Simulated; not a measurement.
Entries from a set of simulations; values are calculated unless marked as measured.

```
! title: BiB (hypothetical, F-43m): thermal expansion from first principles
! method: DFT PBE, scalar-relativistic, plane waves, PAW
! program: unnamed code
! settings of one run: cutoff 487.2 eV, 12×12×12 k-mesh, Gaussian occupations, smearing width 0.01 eV, highest temperature 1200 K, 4×4×4 q-mesh
! cost: 9 runs, 55 min in all on 4 threads of Arm Neoverse V1, shared host (the runs of this entry)
! notes: The structure was built from a prototype and need not be the compound’s stable phase. The program’s warnings: phonon interpolation lacks quadrupole term and thermal expansion settings.
! settings of these figures: PBE, 487.2 eV, k 12×12×12, q 4×4×4
! volume expansion coefficient at 298 K: 24.22 1e-6/K
! C_P at 298 K: 20.34 J/mol-atom/K
! entropy at 298 K: 27.29 J/mol-atom/K
! isothermal bulk modulus at 298 K: 64.32 GPa
! Grüneisen parameter at 298 K: 0.9891
! volume at 298 K: 21.29 Å³/atom
! principal linear expansion coefficients at 298 K: 8.074, 8.074, 8.074 1e-6/K
CELL_PARAMETERS angstrom
0.00000 2.76136 2.76136
2.76136 0.00000 2.76136
2.76136 2.76136 0.00000
ATOMIC_POSITIONS crystal
B 0.00000 0.00000 0.00000
Bi 0.25000 0.25000 0.25000
```

[Logs are printed without paths, hosts, clocks, repeated set-up lines and the standing remarks that a program may print on its own settings, such as how far it seeks lower states.]

[Hosts, paths, dates, database ids (printed as entryN), source tags and the programs' standing remarks are cut or masked in the printed files.]

[A step with changed settings may run another functional than the one named; its input shows which.]
